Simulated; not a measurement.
# Quasiparticle gap of InSe/InSe/InSe (GaSe type multilayer), part 2 of 3

Aim: the quasiparticle gap of InSe/InSe/InSe (GaSe type multilayer), starting from PBEsol.

PBEsol, then G0W0 on it, plane waves, PAW. Known limits of the many-body steps: not at the basis limit; coarse mesh for a sheet; no spin-orbit coupling.

So far: The structure; Relaxing the structure.

## (3) Bands along the symmetry lines

Levels along a band path, at the cheap level, show where the edges lie and whether the meshes to come will hold them.

This step: DFT, PBEsol, plane waves, PAW.

The cell differs from the one that the last finished run ended in (c 71.800 → 66.500 Å).

input.yaml

```yaml
crystal:
  lattice:
    - [3.9546242821, 0.0, 0.0]
    - [-1.9773121411, 3.4248050907, 0.0]
    - [0.0, 0.0, 66.5]
  atoms:
    - { symbol: In, position: [0.3333333333, 0.6666666667, 0.3980441747] }
    - { symbol: In, position: [0.3333333333, 0.6666666667, 0.3566614305] }
    - { symbol: Se, position: [0.6666666667, 0.3333333333, 0.4174935535] }
    - { symbol: Se, position: [0.6666666667, 0.3333333333, 0.3371525813] }
    - { symbol: In, position: [0.6666666667, 0.3333333333, 0.5206742294] }
    - { symbol: In, position: [0.6666666667, 0.3333333333, 0.4793257706] }
    - { symbol: Se, position: [0.3333333333, 0.6666666667, 0.540106907] }
    - { symbol: Se, position: [0.3333333333, 0.6666666667, 0.459893093] }
    - { symbol: In, position: [0.3333333333, 0.6666666667, 0.6433385695] }
    - { symbol: In, position: [0.3333333333, 0.6666666667, 0.6019558253] }
    - { symbol: Se, position: [0.6666666667, 0.3333333333, 0.6628474187] }
    - { symbol: Se, position: [0.6666666667, 0.3333333333, 0.5825064465] }
  periodic: [true, true, false]
kpoints:
  mp_grid: { grid: [6, 6, 1] }
  band_path:
    path:
      - [0, 0, 0]
      - [0.5, 0, 0]
      - [0.3333333333333, 0.3333333333333, 0]
      - [0, 0, 0]
    npoints: 10
hamiltonian:
  xc: pbesol
scf:
  occupations: { method: fermi_dirac, width: 0.02 }
  n_extra_bands: 8
output:
  eigenvalues: true
  forces: true
  stress: true
  write_density: true
  write_potential: true
  elf: true
  volumetric_format: npy
```

Command:

```bash
> dft run input.yaml --threads 3 --pin off --max-ram 92160MiB --backend cuda --events-out ev --progress --plain --runs-dir out --devices 1 --max-vram 13GiB
```

Numbers of over 12 decimals in the logs are rounded to 6 here.

What it wrote:

```text
[...]
GPUs: using 1 of 1 available (devices: 1).
[...]
GPU FFT provider: cuFFT
GPU libraries: cuBLAS 13.8.2, cuFFT 12.4.0, cuSOLVER 12.3.4
Crystal: 12 atoms, lattice volume = 900.664 Å³
Basis set: ecut = 420 eV, 17827 PW (Γ), exchange–correlation on 54×54×900 points (8 copies of the dense FFT grid, shifted against one another)
Bands: 95, of which v1, the nominal top of the filled ones, is band 87 counted from 1 (86 counted from 0)
Symmetry: 12 space group operations
[...]
k-points: 7 of 36 (time reversal used)
[...]
GPU buffer pool allocated for 328050 grid points (all kernels)
[...]
SCF iter   1: F=—  HF=-65703.376983 eV  |F-HF|=—  |Δ(HF+E_count)|=         —  Δρ=2.73e-3  dr2=2.30e-1  ethr=1.77e-3  ⟨swp⟩=9.9  Hψ=3354  notcnv=0
[...]
SCF iter  10: F=-65703.331999 eV  HF=-65703.331999 eV  |F-HF|=6.26e-10  |Δ(HF+E_count)|=   2.06e-8  Δρ=1.24e-6  dr2=1.53e-8  ethr=5.75e-11  ⟨swp⟩=22.9  Hψ=6965  notcnv=0
SCF 1 converged in 10 iterations: F = -65703.331999 eV  dr2 = 1.53e-8
[...]
NSCF: frozen V_eff on 31 k-points
SCF converged after 10 iterations
Free energy (F): -65703.331999 eV
[...]
Internal energy: -65703.331999 eV  (E = F + TS)
E sigma→0 (E₀):  -65703.331999 eV
Fermi energy:    -5.037387 eV
[...]
--- Forces (eV/Å), atoms counted from 1 ---
  atom   1  In     0.00000000    -0.00000000    -0.03063741
  atom   2  In     0.00000000     0.00000000    -0.05495658
  atom   3  Se     0.00000000    -0.00000000    -0.00760726
  atom   4  Se    -0.00000000    -0.00000000    -0.06416306
  atom   5  In     0.00000000    -0.00000000    -0.01210490
  atom   6  In     0.00000000    -0.00000000     0.01210490
  atom   7  Se     0.00000000     0.00000000     0.00039682
  atom   8  Se     0.00000000     0.00000000    -0.00039682
  atom   9  In     0.00000000     0.00000000     0.05495658
  atom  10  In     0.00000000    -0.00000000     0.03063741
  atom  11  Se    -0.00000000    -0.00000000     0.06416306
  atom  12  Se     0.00000000    -0.00000000     0.00760726
  max |Σ_I F_I| component: 9.25e-18 eV/Å
--- 2D stress c σ (N/m, compression-positive) ---
        3.892363       0.000000       0.000000
        0.000000       3.892363       0.000000
        0.000000       0.000000       0.000000
  P = ½ c Tr σ = 3.8924 N/m
--- Band table (eV; the first three rows and the last of 7) ---
  k-point 0: bands = [... 83 lower, -6.2523, -6.2523, -6.1824, -5.5573, -4.5592, -3.9990, -3.4715, -3.0182, ... 4 higher]
  k-point 1: bands = [... 83 lower, -6.5157, -6.2771, -5.9014, -5.5540, -3.4121, -3.2385, -3.0105, -2.5548, ... 4 higher]
  k-point 2: bands = [... 83 lower, -6.9918, -6.5124, -6.3918, -6.3046, -3.8163, -3.5802, -3.4697, -3.2954, ... 4 higher]
  k-point 6: bands = [... 83 lower, -7.3874, -7.0318, -6.8958, -6.8273, -3.8818, -3.6114, -3.3269, -2.8355, ... 4 higher]
```

Run time: 13 s. Hardware: 1 × NVIDIA H100 80GB HBM3 (shared by 6 runs) with 3 threads of AMD EPYC 7R13 (Zen 3), shared host; peak memory 1.4 GiB.

Numbers from this step:

| Quantity | Value |
| --- | --- |
| filled bands | 87 |
| gap | 0.9101 eV |
| valence top at | k = (0.100, 0.000, 0.000) |
| conduction bottom at | Γ |
| least direct gap | 0.9981 eV |
| cell height | 66.50 Å |
| thickness between outer atoms | 21.66 Å |
| ionisation potential (top face) | 5.469 eV |
| electron affinity (top face) | 4.559 eV |

The gap is indirect, with the least direct gap 0.09 eV higher.

Electronic bands along the path, in eV, zero at the top of the highest nominally filled band:

```
  point  band 84  band 85  band 86  band 87  band 88  band 89  band 90  band 91
      Γ    -0.78    -0.78    -0.71    -0.09     0.91     1.47     2.00     2.45
halfway    -1.29    -0.75    -0.56    -0.44     2.17     2.22     2.37     2.40
      M    -1.81    -1.74    -1.55    -1.26     1.41     1.44     1.73     1.83
halfway    -1.87    -1.71    -1.45    -1.24     1.99     2.00     2.05     2.19
      K    -1.92    -1.56    -1.43    -1.36     1.59     1.86     2.14     2.63
halfway    -1.66    -0.71    -0.63    -0.61     2.50     2.60     2.73     2.76
      Γ    -0.78    -0.78    -0.71    -0.09     0.91     1.47     2.00     2.45
```

ELF in the ca plane at fractional y = 0.333, with atoms of Se and In within 0.2 Å of it. It is the smooth field of the valence electrons, not physical close to the nuclei.

Ten even steps from '0' (0.00) to '9' (0.86), each cell a mean:
```
00000000000000125788887532211223578887410244
00000000000001257999888752100024788899830012
00000000000001368997347762000025785369951012
00000000000001369997337763000025774269951012
00000000000001258999778752100024788789830012
00000000000000135789888632111123578888510234
00000000000000002356664322333322245654102566
00000000000000000001122222345332222210014777
00000000000000000001122222345432222110015777
00000000000000001245554222334322235553102577
```
Columns run along c (16.0 Å, from fractional 0.23 to 0.47 of the cell), rows up along a (4.0 Å). Atoms in or near the plane, at fractional coordinates: Se at (0.42, 0.67), Se at (0.34, 0.67).

Valence density in the ca plane at fractional y = 0.333, with atoms of Se and In within 0.2 Å of it. It is the smooth field of the valence electrons, not physical close to the nuclei.

Ten steps, logarithmic in the rise over the least value, from '0' (0 e/Å³) to '9' (27 e/Å³), each cell a mean:
```
00000000000000000011221110000000112211000001
00000000000000000123542110000000124542100001
00000000000000000136984210000000137974100001
00000000000000000137994210000000148984100001
00000000000000000124653110000000125642100001
00000000000000000012222110000000112221000001
00000000000000000000111110000001111100000011
00000000000000000000001111000011110000000111
00000000000000000000001111000011110000000111
00000000000000000000111110000001111100000011
```
Columns run along c (16.0 Å, from fractional 0.23 to 0.47 of the cell), rows up along a (4.0 Å). Atoms in or near the plane, at fractional coordinates: Se at (0.42, 0.67), Se at (0.34, 0.67).

## (4) The quasiparticle correction

G0W0 replaces the xc potential by the self-energy, built once from these orbitals. Only a window of levels is corrected, while the sums run over the empty bands that the input names.

This step: G0W0 on PBEsol, plane waves, PAW.

input.yaml, the sections that differ from step 3:

```yaml
kpoints:
  mp_grid: { grid: [6, 6, 1] }
scf:
  occupations: { method: fixed }
  convergence: { dr2_threshold: 1.0e-10 }
gw:
  n_empty_bands: 1197
  ecut_chi: 70.0
  qp_bands: [v4, c4]
  qp_kpoints: band_edges
  screening: { model: contour_deformation }
# crystal, hamiltonian: as in step 3
# output: removed
```

What it wrote:

```text
GPUs: using 1 of 1 available (devices: 1).
[...]
GPU FFT provider: cuFFT
GPU libraries: cuBLAS 13.8.2, cuFFT 12.4.0, cuSOLVER 12.3.4
Crystal: 12 atoms, lattice volume = 900.664 Å³
Basis set: ecut = 420 eV, 17827 PW (Γ)
Bands: 105, of which v1, the nominal top of the filled ones, is band 87 counted from 1 (86 counted from 0)
Symmetry: 12 space group operations
[...]
k-points: 7 of 36 (time reversal used)
[...]
GPU buffer pool allocated for 328050 grid points (all kernels)
[...]
SCF iter   1: F=—  HF=-65703.376412 eV  |F-HF|=—  |Δ(HF+E_count)|=         —  Δρ=2.72e-3  dr2=2.26e-1  ethr=1.77e-3  ⟨swp⟩=6.6  Hψ=2683  notcnv=0  defer=108
[...]
SCF iter  15: F=-65703.332120 eV  HF=-65703.332120 eV  |F-HF|=1.85e-9  |Δ(HF+E_count)|=   1.05e-9  Δρ=1.66e-8  dr2=1.64e-11  ethr=1.00e-12  ⟨swp⟩=19.4  Hψ=4004  notcnv=0
SCF 1 converged in 15 iterations: F = -65703.332120 eV  dr2 = 1.64e-11
[...]
the band table was solved once the SCF had ended and its energy, with any forces and stress, was formed, with the checks that follow a solve (3542 applications of the Hamiltonian). They found nothing against the state; the energy, forces and stress were not computed again (output.eigenvalues in the input reference)
[...]
G₀W₀ screening: q 1/7
[... further progress lines ...]
SCF converged after 15 iterations
Free energy (F): -65703.332120 eV
[...]
Internal energy: -65703.332120 eV  (E = F + TS)
E sigma→0 (E₀):  -65703.332120 eV
Fermi energy:    -5.553932 eV
[...]
--- Band table (eV; the first three rows and the last of 7) ---
  k-point 0: bands = [... 83 lower, -6.2522, -6.2522, -6.1823, -5.5572, -4.5592, -3.9989, -3.4715, -3.0181, ... 14 higher]
  k-point 1: bands = [... 83 lower, -6.5156, -6.2770, -5.9013, -5.5539, -3.4120, -3.2384, -3.0104, -2.5547, ... 14 higher]
  k-point 2: bands = [... 83 lower, -6.9917, -6.5123, -6.3917, -6.3045, -3.8162, -3.5801, -3.4696, -3.2953, ... 14 higher]
  k-point 6: bands = [... 83 lower, -7.3873, -7.0318, -6.8957, -6.8272, -3.8818, -3.6114, -3.3268, -2.8354, ... 14 higher]
  ° read free of the cell's end (the report's vacuum.weakly_bound_levels)
  °? not known for the slab's own: over its row's bound_up_to_ev there, or no deeper under its free states than its continued_xc_part_ev in size
--- G₀W₀: contour deformation, 7 samples at zero and on the imaginary axis and 2 off it, 36 q-points, 1197 empty bands' worth ---
  eigenvalues of the whole cell's RPA ε∞ on this k-mesh (on a slab, of 1 + 4πα/V) = 1.3246, 3.8187, 3.8187; static W/v taken at q = 0 is 0.356701
  bands read: the sum over 1284 bands ends inside a degenerate multiplet in 1 slot, whose members it reads at an even weight; the widest, k=0: bands 1284 to 1285 (counted from 1) at 1/2 each
  gw.qp_kpoints: band_edges: 6 of 7 stored k-points solved, in 1 pass; an edge of the gap read off the rows below is read off those points alone
    valence top: of the k-points left out ik 5 came nearest to being solved in a further pass, in band 87 (counted from 1, as in the quasiparticle table): it holds the edge there only if its correction is more favourable than any solved in that band by at least 0.969 eV; those differ by 0.238 eV
    conduction bottom: of the k-points left out ik 5 came nearest to being solved in a further pass, in band 88 (counted from 1, as in the quasiparticle table): it holds the edge there only if its correction is more favourable than any solved in that band by at least 0.994 eV; those differ by 0.350 eV
  `?` marks the rows in doubt; gw_qp.tsv's column doubts and the gw_qp event give each row's grounds
    ik  band        ε_KS         Σx   Σc(E_QP)       V_xc       Z   E_QP_lin       E_QP  E_QP is
     0    84     -6.2522   -18.1651     1.7587   -16.0232  0.7506    -6.6387    -6.6354  root
     0    85     -6.2522   -18.1651     1.7587   -16.0232  0.7506    -6.6387    -6.6354  root
     0    86     -6.1823   -15.3570     1.1510   -13.8156  0.7433    -6.5764    -6.5726  root ?
     0    87     -5.5572   -15.2913     0.8395   -14.2413  0.7585    -5.7684    -5.7676  root
     0    88     -4.5592   -10.7307    -2.8796   -14.0119  0.7801    -4.1554    -4.1576  root
     0    89     -3.9989   -10.6735    -2.9236   -14.1217  0.7691    -3.4819    -3.4744  root
     0    90     -3.4715   -10.4618    -3.2461   -14.2837  0.7659    -2.8986    -2.8958  root
     0    91     -3.0181    -8.5710    -3.6774   -12.8447  0.7783    -2.4213    -2.4217  root
     1    84     -6.5156   -17.9766     1.8255   -15.7449  0.7487    -6.9257    -6.9218  root
     1    85     -6.2770   -15.7170     1.4614   -13.8016  0.7463    -6.7390    -6.7309  root
     1    86     -5.9013   -16.1100     1.3395   -14.3565  0.7494    -6.3205    -6.3153  root
     1    87     -5.5539   -16.3703     1.1959   -14.8318  0.7568    -5.8986    -5.8964  root
     1    88     -3.4120   -11.0444    -3.2760   -14.9006  0.7688    -2.8253    -2.8319  root
     1    89     -3.2384   -10.7633    -3.3521   -14.7184  0.7631    -2.6244    -2.6354  root
     1    90     -3.0104   -10.7982    -3.4982   -14.9137  0.7626    -2.3790    -2.3930  root
     1    91     -2.5547    -7.6796    -3.7965   -11.9732  0.7774    -2.0492    -2.0576  root
     2    84     -6.9917   -17.6848     1.9664   -15.2739  0.7435    -7.4412    -7.4362  root
     2    85     -6.5123   -15.5934     1.4141   -13.7365  0.7479    -6.9604    -6.9550  root
     2    86     -6.3917   -15.7210     1.3955   -13.8693  0.7466    -6.8535    -6.8479  root
     2    87     -6.3045   -15.7884     1.3632   -13.9911  0.7516    -6.7432    -6.7386  root
     2    88     -3.8162    -7.3998    -3.3655   -11.1308  0.7838    -3.4483    -3.4508  root
     2    89     -3.5801    -8.4821    -3.4017   -12.3361  0.7760    -3.1230    -3.1279  root
     2    90     -3.4696    -9.1791    -3.4396   -13.1236  0.7729    -2.9580    -2.9646  root
     2    91     -3.2953    -9.4047    -3.4913   -13.4501  0.7670    -2.7311    -2.7413  root
     3    84     -7.2825   -17.4513     2.0511   -14.9265  0.7366    -7.7634    -7.7561  root
     3    85     -7.2053   -17.5671     2.0305   -15.0775  0.7411    -7.6703    -7.6644  root
     3    86     -7.0213   -15.2126     1.5012   -13.2193  0.7404    -7.5225    -7.5134  root
     3    87     -6.7296   -15.1993     1.3445   -13.4064  0.7528    -7.1830    -7.1779  root
     3    88     -4.0578    -8.0633    -3.1572   -11.5551  0.7806    -3.7212    -3.7232  root
     3    89     -4.0246    -9.4003    -3.3547   -13.2397  0.7813    -3.5359    -3.5399  root
     3    90     -3.7360    -8.3581    -3.2122   -11.9598  0.7719    -3.3423    -3.3465  root
     3    91     -3.6351    -9.5771    -3.4345   -13.5431  0.7725    -3.0909    -3.1036  root
     4    84     -7.1292   -16.9742     2.0052   -14.5007  0.7472    -7.6074    -7.5974  root
     4    85     -6.1769   -15.8377     1.3699   -14.0284  0.7504    -6.6214    -6.6163  root
     4    86     -6.1032   -16.1473     1.4005   -14.3119  0.7486    -6.5433    -6.5380  root
     4    87     -6.0812   -16.2508     1.3906   -14.4544  0.7525    -6.4907    -6.4869  root
     4    88     -2.9642   -10.5691    -3.6083   -14.7928  0.7639    -2.3397    -2.3488  root
     4    89     -2.8671    -9.1448    -3.5920   -13.2620  0.7657    -2.3357    -2.3419  root
     4    90     -2.7384    -9.3534    -3.5955   -13.4933  0.7607    -2.1865    -2.1941  root
     4    91     -2.7075    -9.9940    -3.6352   -14.2273  0.7582    -2.0982    -2.1094  root
     6    84     -7.3873   -16.9136     2.2562   -14.1478  0.7111    -7.9001    -7.8969  root
     6    85     -7.0318   -15.2094     1.4248   -13.2894  0.7488    -7.5352    -7.5270  root
     6    86     -6.8957   -15.7741     1.5372   -13.7704  0.7474    -7.3684    -7.3621  root
     6    87     -6.8272   -15.8400     1.5199   -13.8719  0.7519    -7.2803    -7.2754  root
     6    88     -3.8818    -6.8203    -3.2111   -10.2970  0.7825    -3.6150    -3.6163  root
     6    89     -3.6114    -7.0845    -3.2357   -10.6265  0.7748    -3.3028    -3.3051  root
     6    90     -3.3268    -7.4822    -3.3097   -11.1125  0.7711    -3.0034    -3.0063  root
     6    91     -2.8354    -9.7659    -3.7072   -14.0733  0.7664    -2.2250    -2.2351  root
```

Elapsed: 3.9 min, on 1 × NVIDIA H100 80GB HBM3 (shared by 6 runs) with 3 threads; peak memory 6.4 GiB; 5.9 min of CPU time.

This step gave:

| Item | Value |
| --- | --- |
| bands summed | 1284 |
| plane waves in the screening matrix | 1237 |
| q-points in the mesh | 36 |
| G0W0 gap on the mesh | 1.610 eV |
| k of the valence top | 0, 0, 0 |
| k of the conduction bottom | 0, 0, 0 |
| starting gap on the mesh | 0.9948 eV |
| Z at the valence top | 0.7585 |
| Z at the conduction bottom | 0.7801 |
| least direct G0W0 gap on the computed points | 1.610 eV |

The gap on the mesh goes from 0.99 eV to 1.61 eV, a correction of +0.62 eV. Between the two edge states, bare exchange in place of the xc potential would open the gap by 4.33 eV, and correlation takes back 3.72 eV. The start differs from the 0.91 eV found before because this mesh misses an edge.

Limits: finite bands, cutoff and mesh; coarse mesh for a sheet; no spin-orbit coupling. v1 is the top filled band, c1 the lowest empty one. The levels before and after the correction (eV, zero at the valence-band top of each column):

|  | conduction bottom | valence top |
| --- | --- | --- |
| Kohn-Sham | 0.99 | 0.00 |
| G0W0 | 1.61 | 0.00 |

```csv
,level,occupation,energy (eV)
Kohn-Sham,Γ v4-v3,2,-0.698
Kohn-Sham,Γ v2,2,-0.628
Kohn-Sham,Γ v1,2,-0.003
Kohn-Sham,Γ c1,0,0.995
Kohn-Sham,Γ c2,0,1.555
Kohn-Sham,Γ c3,0,2.082
Kohn-Sham,Γ c4,0,2.536
G0W0,Γ v4-v3,2,-0.868
G0W0,Γ v2,2,-0.805
G0W0,Γ v1,2,0.000
G0W0,Γ c1,0,1.610
G0W0,Γ c2,0,2.293
G0W0,Γ c3,0,2.872
G0W0,Γ c4,0,3.346
```

How the two edges are built up, in eV (the quasiparticle level is the starting level plus Σx plus Σc less Vxc):

```
 run               edge  start      Σx     Σc     Vxc     Z     QP
G0W0        valence top  -5.56  -15.29   0.84  -14.24  0.76  -5.77
G0W0  conduction bottom  -4.56  -10.73  -2.88  -14.01  0.78  -4.16
```

The mesh misses an edge: the PBEsol gap is 0.99 eV on it and 0.91 eV over path and its own mesh together. Taking the shift of +0.62 eV as rigid gives 1.53 eV for the zone.

(Part 2 of 3 ends here.)

[Paths, hosts, dates, memory and timing lines, banners, echoed tables and standing remarks are left out of the program output.]

[Logs are printed without paths, hosts, clocks, repeated set-up lines and the standing remarks that a program may print on its own settings, such as how far it seeks lower states.]

[Runs of the session that timed out or met a known fault of the program may be left out.]

[Cells called generated may have been cut or substituted from an entry of the Crystallography Open Database or the Materials Project.]

[Hosts, paths, dates, database ids (printed as entryN), source tags and the programs' standing remarks are cut or masked in the printed files.]
